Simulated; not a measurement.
## Simulated STM of 1T-SiSSe on Au(111)

What would an STM show on 1T-SiSSe on Au(111) at several biases?

Program: an electronic-structure code. Level of theory: plane-wave DFT, PBE-D3(BJ), built-in PAW, in the first sound run; inputs show where later runs differ. Results are calculated unless marked as measured.

Report form: the programs' logs are mostly left out.

## 1. Set-up

The cell holds 25 atoms: 16 Au, 3 Se, 3 Si and 3 S. Cell: a = 5.898 Å, b = 5.898 Å, c = 28.990 Å, α = 90.0°, β = 90.0°, γ = 120.0°. Vacuum lies along c.

## 2. Relaxing the slab

The structure is relaxed first, because levels and dipoles at a surface follow the positions of the outer atoms.

Input file input.yaml:

```yaml
crystal:
  lattice:
    - [5.8976329998, 0.0, 0.0]
    - [-2.9488164999, 5.1075, 0.0]
    - [0.0, 0.0, 28.9904106925]
  atoms:
    - { symbol: Au, position: [0.0, 0.0, 0.2932003996] }
    - { symbol: Au, position: [0.0, 0.5, 0.2932003996] }
    - { symbol: Au, position: [0.5, 0.0, 0.2932003996] }
    - { symbol: Au, position: [0.5, 0.5, 0.2932003996] }
    - { symbol: Au, position: [0.33333333, 0.16666667, 0.3744544778] }
    - { symbol: Au, position: [0.33333333, 0.66666667, 0.3744544778] }
    - { symbol: Au, position: [0.83333333, 0.16666667, 0.3744544778] }
    - { symbol: Au, position: [0.83333333, 0.66666667, 0.3744544778] }
[... 13 atom lines left out ...]
    - { symbol: Si, position: [0.16666667, 0.5, 0.6759470816] }
    - { symbol: S, position: [0.5, 0.83333334, 0.7067996004] }
    - { symbol: S, position: [0.83333333, 0.5, 0.7067996004] }
    - { symbol: S, position: [0.16666667, 0.16666667, 0.7067996004] }
kpoints:
  mp_grid: { grid: [6, 6, 1] }
hamiltonian:
  xc: pbe
  dispersion: d3bj
scf:
  occupations: { method: fermi_dirac, width: 0.1 }
  convergence: { dr2_threshold: 1.0e-08 }
efield:
  axis: 3
  dipole_correction: true
  ramp_position: 0.97
  ramp_width: 0.06
relax:
  f_tol: 0.015
  max_steps: 90
  constraints: [{ sites: [0, 1, 2, 3, 4, 5, 6, 7] }]
output:
  write_potential: true
  write_density: true
  volumetric_format: npy
```

Launch:

```
$ dft run input.yaml --threads 4 --pin off --max-ram 12288MiB --backend cpu --events-out ev --progress --plain --runs-dir out
```

The job ended after 6.3 min (4 threads of Arm Neoverse V1, shared host; peak memory 4.2 GiB; 23 min of CPU time).

The steps of the relaxation:

| step | energy less that of the first step (eV) | largest force component (eV/Å) |
| --- | --- | --- |
| 1 | 0.0000 | 6.6265 |
| 2 | -5.0533 | 3.5024 |
| 3 | -7.2168 | 0.6033 |
| 4 | -7.2771 | 0.3319 |
| 5 | -7.3145 | 0.0803 |
| 6 | -7.3186 | 0.0100 |

The run keeps the 3 symmetry operations that it works with, so distortions that break them were not tested.

The atoms that moved most (Å):

| atom | dx | dy | dz | length |
| --- | --- | --- | --- | --- |
| Se19 | 0.000 | 0.000 | -0.427 | 0.427 |
| Se18 | 0.000 | 0.000 | -0.426 | 0.426 |
| S23 | 0.002 | -0.004 | 0.405 | 0.405 |
| S25 | 0.003 | 0.003 | 0.405 | 0.405 |
| S24 | -0.004 | 0.001 | 0.405 | 0.405 |
| Se17 | 0.000 | 0.000 | -0.392 | 0.392 |
| Au15 | -0.004 | 0.004 | -0.090 | 0.090 |
| Au14 | 0.005 | 0.001 | -0.090 | 0.090 |

Numbers from this step:

* energy at zero smearing: -231422.5956 eV
* work function, upper face: 5.006 eV
* work function, lower face: 5.139 eV
* dipole along the normal: 0.02202 e·Å
* step between the vacuum levels: -0.1323 eV

The relaxation took 6 steps and lowered the energy by 7.3 eV; the largest force on the free atoms ends at 0.010 eV/Å.

The work function of the upper face is 5.01 eV.

## 3. Images and spectra

This step: plane-wave DFT, PBE-D3(BJ), built-in PAW; Tersoff-Hamann images.

In the Tersoff-Hamann model the current follows the density of the states between the Fermi level and the bias, at the tip's place. That density is a faint tail, so the mesh is dense, empty bands are added and converged tightly, and narrow windows give the spectrum.

Input file input.yaml:

```yaml
crystal:
  lattice:
    - [5.8976329998, 0.0, 0.0]
    - [-2.9488164999, 5.1075, 0.0]
    - [0.0, 0.0, 28.9904106925]
  atoms:
    - { symbol: Au, position: [0.0, 0.0, 0.2932003996] }
    - { symbol: Au, position: [0.0, 0.5, 0.2932003996] }
    - { symbol: Au, position: [0.5, 0.0, 0.2932003996] }
    - { symbol: Au, position: [0.5, 0.5, 0.2932003996] }
    - { symbol: Au, position: [0.3333333333, 0.1666666667, 0.3744544778] }
    - { symbol: Au, position: [0.3333333333, 0.6666666667, 0.3744544778] }
    - { symbol: Au, position: [0.8333333333, 0.1666666667, 0.3744544778] }
    - { symbol: Au, position: [0.8333333333, 0.6666666667, 0.3744544778] }
[... 13 atom lines left out ...]
    - { symbol: Si, position: [0.164659354, 0.4999552013, 0.6767820864] }
    - { symbol: S, position: [0.4998971807, 0.832559754, 0.7207710929] }
    - { symbol: S, position: [0.8326625733, 0.5001028193, 0.7207710929] }
    - { symbol: S, position: [0.167440246, 0.1673374267, 0.7207710929] }
kpoints:
  mp_grid: { grid: [12, 12, 1] }
hamiltonian:
  xc: pbe
  dispersion: d3bj
scf:
  occupations: { method: fermi_dirac, width: 0.05 }
  convergence: { dr2_threshold: 1.0e-09 }
  n_extra_bands: 46
efield:
  axis: 3
  dipole_correction: true
  ramp_position: 0.97
  ramp_width: 0.06
output:
  band_densities:
    - { e_range: [-0.3, 0] }
    - { e_range: [-1.0, 0] }
    - { e_range: [-2.0, 0] }
    - { e_range: [0, 0.3] }
    - { e_range: [0, 1.0] }
    - { e_range: [0, 2.0] }
    - { e_range: [-2.0, -1.8] }
    - { e_range: [-1.8, -1.6] }
    - { e_range: [-1.6, -1.4] }
    - { e_range: [-1.4, -1.2] }
    - { e_range: [-1.2, -1.0] }
    - { e_range: [-1.0, -0.8] }
    - { e_range: [-0.8, -0.6] }
    - { e_range: [-0.6, -0.4] }
    - { e_range: [-0.4, -0.2] }
    - { e_range: [-0.2, 0.0] }
    - { e_range: [0.0, 0.2] }
    - { e_range: [0.2, 0.4] }
    - { e_range: [0.4, 0.6] }
    - { e_range: [0.6, 0.8] }
    - { e_range: [0.8, 1.0] }
    - { e_range: [1.0, 1.2] }
    - { e_range: [1.2, 1.4] }
    - { e_range: [1.4, 1.6] }
    - { e_range: [1.6, 1.8] }
    - { e_range: [1.8, 2.0] }
  band_residual_tolerance: 0.0001
  dos: { projected: true, e_range: [-5, 4] }
  write_potential: true
  write_density: true
  volumetric_format: npy
```

It took 5.8 min on 4 threads; peak memory 7.6 GiB; 23 min of CPU time.

Numbers from this step:

- energy at zero smearing: -231422.6319 eV
- work function, upper face: 5.007 eV
- work function, lower face: 5.171 eV
- dipole along the normal: 0.02728 e·Å
- decay constant at -0.3 V: 1.269 Å⁻¹
- decay constant at -1 V: 1.300 Å⁻¹
- decay constant at -2 V: 1.386 Å⁻¹
- decay constant at +0.3 V: 1.248 Å⁻¹
- decay constant at +1 V: 1.202 Å⁻¹
- decay constant at +2 V: 1.052 Å⁻¹
- step between the vacuum levels: -0.1639 eV

Tip height over the top atom over a1 and a2. Constant current at the density 1.583e-06 e/Å^3, sample bias +0.3 V.

Values in Å, 12 rows by 16 columns, each cell a mean:
```
3.45 3.50 3.53 3.55 3.54 3.52 3.49 3.46 3.45 3.46 3.47 3.48 3.46 3.43 3.41 3.41
3.49 3.54 3.56 3.57 3.55 3.52 3.49 3.46 3.46 3.47 3.47 3.46 3.43 3.41 3.40 3.43
3.52 3.55 3.56 3.55 3.53 3.50 3.48 3.48 3.49 3.51 3.50 3.48 3.45 3.43 3.44 3.47
3.51 3.52 3.51 3.49 3.47 3.47 3.49 3.53 3.56 3.57 3.56 3.53 3.49 3.47 3.47 3.49
3.48 3.47 3.45 3.43 3.45 3.49 3.54 3.59 3.62 3.62 3.60 3.56 3.51 3.48 3.47 3.47
3.44 3.42 3.40 3.41 3.46 3.53 3.59 3.63 3.64 3.63 3.60 3.56 3.50 3.47 3.46 3.45
3.43 3.42 3.41 3.44 3.51 3.57 3.61 3.63 3.63 3.60 3.56 3.51 3.48 3.46 3.46 3.45
3.47 3.45 3.45 3.48 3.53 3.57 3.59 3.59 3.57 3.53 3.50 3.48 3.48 3.49 3.49 3.49
3.50 3.48 3.47 3.48 3.51 3.53 3.53 3.52 3.48 3.45 3.45 3.47 3.50 3.53 3.53 3.52
3.50 3.47 3.46 3.47 3.48 3.48 3.46 3.43 3.41 3.41 3.45 3.49 3.54 3.56 3.55 3.53
3.47 3.45 3.46 3.47 3.48 3.47 3.44 3.41 3.40 3.43 3.47 3.51 3.54 3.54 3.53 3.50
3.44 3.46 3.48 3.50 3.51 3.49 3.46 3.43 3.43 3.45 3.48 3.51 3.52 3.50 3.47 3.45
```
Columns: a1 from 0 to 0.95; rows upwards: a2 from 0 to 0.95.

Tip height over the top atom over a1 and a2. Constant current at the density 7.724e-06 e/Å^3, sample bias +1 V.

Ten even steps from '_' (3.44 Å) to '@' (3.56 Å):
```
::==++######**++==--::--====++==--::....
--++##%%@@%%##++==--::--------::..____..
==**%%@@@@%%##++==--::::----::..______::
++##@@@@@@##**==--::::------::..____..--
**##%%%%##**++--------====--::......::==
**####**++==------==++++++++--::::::--++
++++++==--::::--==++**####**++--------==
====--::....::--++##%%%%%%##++==------==
--::..____..::++##%%@@@@%%##++==--::----
::..______..--**%%@@@@@@%%**++--::::::::
::..____..::++##%%@@@@%%##++==--::------
--::....::--++##%%%%%%##++==------======
==--::::--==++**####**++--------==++**++
++==------==++++++++--::::::--++**####**
**++--------====--::......::==**##%%%%##
**==--::::------::..____..--++##@@@@@@##
++==--::::----::..______::==**%%@@@@%%##
==--::--------::..____..--++##%%@@%%##**
--::--====++==--::....::==**######**++==
::--==++****++==--::::--==++****++==--::
```
Columns: a1 from 0 to 0.95; rows upwards: a2 from 0 to 0.95.

Tip height over the top atom over a1 and a2. Constant current at the density 1.734e-06 e/Å^3, sample bias -0.3 V.

Ten even steps from '_' (3.44 Å) to '@' (3.59 Å):
```
::--++********++--::....::--------::::..
--++**######**++--..____....::::::....::
==**##%%%%##**==::________............::
++**##%%##**++--..______..::::......::--
++**####**++--::..__..::------::....::--
++******++--::....::--==++++==--::::::--
==++++==--::::::--==****##**++--::..::--
------::::..::--++##%%%%%%##++--......::
::::::......--++##%%@@@@%%##==::______..
::........::==**%%@@@@@@%%**--..______..
::::......--++##%%@@@@%%**==::______..::
--::::..::--++**%%%%%%##++--..__..::----
==--::..::--==**####**++--::....--======
++--::....::--==++++==--::..::--==++****
++--..____..::------::....::--++**####**
==--..______..::::......::--++**##%%##**
==::______....::........::==**##%%%%##++
--..____..::::::::....::--==**######**==
::....::--------::::..::--==++******==--
::::--==++++++==--::::::--====++++==--::
```
Columns: a1 from 0 to 0.95; rows upwards: a2 from 0 to 0.95.

Tip height over the top atom over a1 and a2. Constant current at the density 4.454e-06 e/Å^3, sample bias -1 V.

Ten even steps from '_' (3.44 Å) to '@' (3.55 Å):
```
==++++++++======++**##%%%%##**==::..::::
--==++++====++++##%%@@@@%%##++--..__..::
--========++++##%%@@@@@@%%**==::______..
--========++**##%%@@@@@@##++--..____..::
++++++====++**##%%@@@@%%**==::....::--==
**++++==--==++**##%%%%##++==--::--==++**
##++==--::--==++**####**++======++**####
##++--....::--==++******++++++**##%%%%%%
**==::____..::==++**********##%%@@@@@@%%
++::..____..--==++********##%%@@@@@@@@##
==::____..::==++**********##%%@@@@@@%%**
--....::--==++******++++++**##%%%%%%##++
--::--==++**####**++======++**######++==
====++**##%%%%##++==--::--==++****++++==
++**##%%@@@@%%**==::....::--==++++++====
**##%%@@@@@@##++--..____..::==========++
##%%@@@@@@%%**==::______..--========++++
##%%@@@@%%##++--..__..::--==++++====++++
**##%%%%##**==::..::::==++++++++======++
++**####**++------==++**####**++==----==
```
Columns: a1 from 0 to 0.95; rows upwards: a2 from 0 to 0.95.

Density over a1 and a2. Constant height 3.5 Å over the top atom, sample bias +2 V.

Values in units of 1e-5 e/Å³, 12 rows by 16 columns, each cell a mean:
```
3.2 3.2 3.2 3.3 3.3 3.3 3.2 3.2 3.1 3.1 3.2 3.3 3.3 3.3 3.3 3.3
3.3 3.3 3.3 3.3 3.3 3.2 3.1 3.1 3.0 3.1 3.2 3.3 3.3 3.3 3.3 3.3
3.3 3.3 3.3 3.3 3.2 3.2 3.1 3.0 3.0 3.1 3.2 3.3 3.3 3.3 3.3 3.3
3.2 3.2 3.3 3.3 3.3 3.2 3.1 3.1 3.1 3.1 3.2 3.2 3.2 3.2 3.2 3.2
3.2 3.2 3.3 3.3 3.3 3.2 3.2 3.1 3.1 3.1 3.1 3.1 3.1 3.1 3.1 3.1
3.2 3.3 3.3 3.3 3.3 3.2 3.1 3.1 3.1 3.1 3.1 3.1 3.1 3.0 3.0 3.1
3.3 3.3 3.3 3.3 3.2 3.2 3.1 3.1 3.1 3.1 3.1 3.1 3.1 3.1 3.1 3.2
3.3 3.3 3.3 3.2 3.2 3.1 3.1 3.1 3.2 3.2 3.2 3.2 3.2 3.2 3.2 3.3
3.3 3.3 3.2 3.1 3.1 3.1 3.2 3.2 3.3 3.3 3.3 3.3 3.3 3.3 3.3 3.3
3.2 3.1 3.1 3.0 3.1 3.2 3.2 3.3 3.3 3.3 3.3 3.3 3.3 3.3 3.3 3.3
3.2 3.1 3.1 3.1 3.2 3.2 3.3 3.3 3.3 3.3 3.3 3.3 3.3 3.3 3.3 3.3
3.2 3.1 3.1 3.2 3.2 3.3 3.3 3.3 3.2 3.2 3.2 3.3 3.3 3.3 3.3 3.3
```
Columns: a1 from 0 to 0.95; rows upwards: a2 from 0 to 0.95.

Local density of states 4 A over the top atom against energy, zero at the Fermi level; values in e/(Å³ eV):

| energy (eV) | mean over the cell | over S (atom 23) | over Si (atom 20) | over Se (atom 17) |
| --- | --- | --- | --- | --- |
| -1.90 | 2.9e-6 | 4.2e-6 | 2.3e-6 | 2.0e-6 |
| -1.70 | 3.9e-6 | 5.5e-6 | 3.4e-6 | 3.3e-6 |
| -1.50 | 3.4e-6 | 4.7e-6 | 2.9e-6 | 2.4e-6 |
| -1.30 | 1.8e-6 | 2.4e-6 | 1.7e-6 | 1.4e-6 |
| -1.10 | 1.6e-6 | 1.9e-6 | 1.5e-6 | 1.5e-6 |
| -0.90 | 1.0e-6 | 1.3e-6 | 9.3e-7 | 8.2e-7 |
| -0.70 | 8.2e-7 | 1.1e-6 | 7.1e-7 | 5.1e-7 |
| -0.50 | 7.9e-7 | 9.2e-7 | 6.8e-7 | 9.0e-7 |
| -0.30 | 1.2e-6 | 1.2e-6 | 1.1e-6 | 1.4e-6 |
| -0.10 | 2.2e-6 | 2.0e-6 | 2.1e-6 | 2.7e-6 |
| 0.10 | 1.8e-6 | 1.8e-6 | 1.6e-6 | 2.3e-6 |
| 0.30 | 1.4e-6 | 1.2e-6 | 1.2e-6 | 2.0e-6 |
| 0.50 | 2.8e-6 | 2.5e-6 | 2.5e-6 | 3.3e-6 |
| 0.70 | 3.1e-6 | 2.9e-6 | 2.8e-6 | 3.1e-6 |
| 0.90 | 2.4e-6 | 2.4e-6 | 2.4e-6 | 2.5e-6 |
| 1.10 | 9.3e-6 | 8.7e-6 | 9.4e-6 | 9.3e-6 |
| 1.30 | 1.7e-6 | 1.0e-6 | 2.2e-6 | 2.1e-6 |
| 1.50 | 1.5e-5 | 1.4e-5 | 1.7e-5 | 1.4e-5 |
| 1.70 | 9.2e-7 | 4.9e-7 | 1.2e-6 | 2.1e-7 |
| 1.90 | 1.7e-5 | 1.7e-5 | 1.7e-5 | 1.5e-5 |

States from 0 to 2 eV. Table of planar mean of the window's density by height over the top atom:

| height over the top atom (Å) | planar mean of the window's density (e/Å³) |
| --- | --- |
| 1.50 | 0.00341 |
| 1.75 | 0.00181 |
| 2.00 | 9.7e-4 |
| 2.25 | 5.3e-4 |
| 2.50 | 3.0e-4 |
| 2.75 | 1.7e-4 |
| 3.00 | 9.5e-5 |
| 3.25 | 5.5e-5 |
| 3.50 | 3.2e-5 |
| 3.75 | 1.9e-5 |
| 4.00 | 1.1e-5 |
| 4.25 | 6.6e-6 |
| 4.50 | 3.9e-6 |
| 4.75 | 2.4e-6 |
| 5.00 | 1.4e-6 |
| 5.25 | 8.6e-7 |
| 5.50 | 5.2e-7 |
| 5.75 | 3.2e-7 |
| 6.00 | 2.0e-7 |
| 6.25 | 1.2e-7 |
| 6.50 | 7.8e-8 |
| 6.75 | 5.0e-8 |

Projected DOS per atom over height of the atomic layer and energy from the Fermi level. Layers: Au4 Au4 Au4 Au4 Se3 Si3 S3 from below.

Ten even steps from '0' (0.02 states/eV) to '9' (3.25 states/eV), each cell a mean:
```
0000020
0000010
0000000
0000000
0000000
0000010
0000010
0000010
0000000
0000000
0001000
0000000
0000200
3222402
8985302
7555202
9567102
7457103
9447102
9769112
5788112
4554111
```
Columns: height of the atomic layer (Å) from 8.5 to 20.9 (not evenly spaced); rows upwards: energy from the Fermi level (eV) from -4.97 to 3.92.

Band density in the ca plane at fractional y = 0.500, with atoms of Au and Se and Si and S within 0.2 Å of it.

Values in units of 1e-2 Å⁻³, 9 rows by 16 columns, each cell a mean:
```
0.4 0.4 0.7 1.8 0.7 0.2 0.2 0.2 0.4 0.3 0.0 0.0 0.0 0.0 0.0 0.0
0.7 0.8 0.4 0.6 0.4 0.2 0.2 0.2 0.5 0.3 0.0 0.0 0.0 0.0 0.0 0.0
0.7 0.8 0.4 0.5 0.3 0.4 0.3 0.1 0.6 0.4 0.0 0.0 0.0 0.0 0.0 0.0
0.4 0.4 0.8 1.6 0.5 0.8 0.5 0.3 0.3 0.2 0.0 0.0 0.0 0.0 0.0 0.0
0.3 0.3 2.0 3.5 1.1 0.6 0.2 0.5 0.2 0.2 0.0 0.0 0.0 0.0 0.0 0.0
0.5 0.5 0.6 1.0 0.3 0.6 0.3 0.5 0.2 0.1 0.0 0.0 0.0 0.0 0.0 0.0
0.7 0.8 0.3 0.5 0.3 0.1 0.3 0.7 0.3 0.1 0.0 0.0 0.0 0.0 0.0 0.0
0.6 0.7 0.4 0.8 0.4 0.1 0.4 0.5 0.3 0.0 0.0 0.0 0.0 0.0 0.0 0.0
0.4 0.3 1.0 2.6 0.9 0.1 0.3 0.7 0.2 0.1 0.0 0.0 0.0 0.0 0.0 0.0
```
Columns run along c (16.0 Å, from fractional 0.42 to 0.97 of the cell), rows up along a (5.9 Å). Atoms in or near the plane, at fractional coordinates: Au at (0.53, 0.00), Au at (0.54, 0.50), Se at (0.63, 0.50), Si at (0.68, 0.16), S at (0.72, 0.83).

Band density in the ca plane at fractional y = 0.500, with atoms of Au and Se and Si and S within 0.2 Å of it.

Ten even steps from '0' (-0.03 Å⁻³) to '9' (0.13 Å⁻³), each cell a mean:
```
22222234674422211112222222211111111111111111
22222222343322222111122222221111111111111111
22332222222222222111223212221111111111111111
23332222222222222211122222221111111111111111
22332222222222222222112222211111111111111111
22222222232222232222212222211111111111111111
22222234464322332232221222111111111111111111
22222248888722330133222221111111111111111111
22222246675522331233222221111111111111111111
22222223342222232222222121111111111111111111
22332222222222222222222111111111111111111111
23332222222221111122222211111111111111111111
22332222222221111222222211111111111111111111
22222222232222111222222211111111111111111111
22222223453322111122222211111111111111111111
22222236895532111122222222111111111111111111
```
Columns run along c (16.0 Å, from fractional 0.42 to 0.97 of the cell), rows up along a (5.9 Å). Atoms in or near the plane, at fractional coordinates: Au at (0.53, 0.00), Au at (0.54, 0.50), Se at (0.63, 0.50), Si at (0.68, 0.16), S at (0.72, 0.83).

(Continued in part 2 of 2.)

[Logs are printed without paths, hosts, clocks, repeated set-up lines and the standing remarks that a program may print on its own settings, such as how far it seeks lower states.]

[Hosts, paths, dates, database ids (printed as entryN), source tags and the programs' standing remarks are cut or masked in the printed files.]
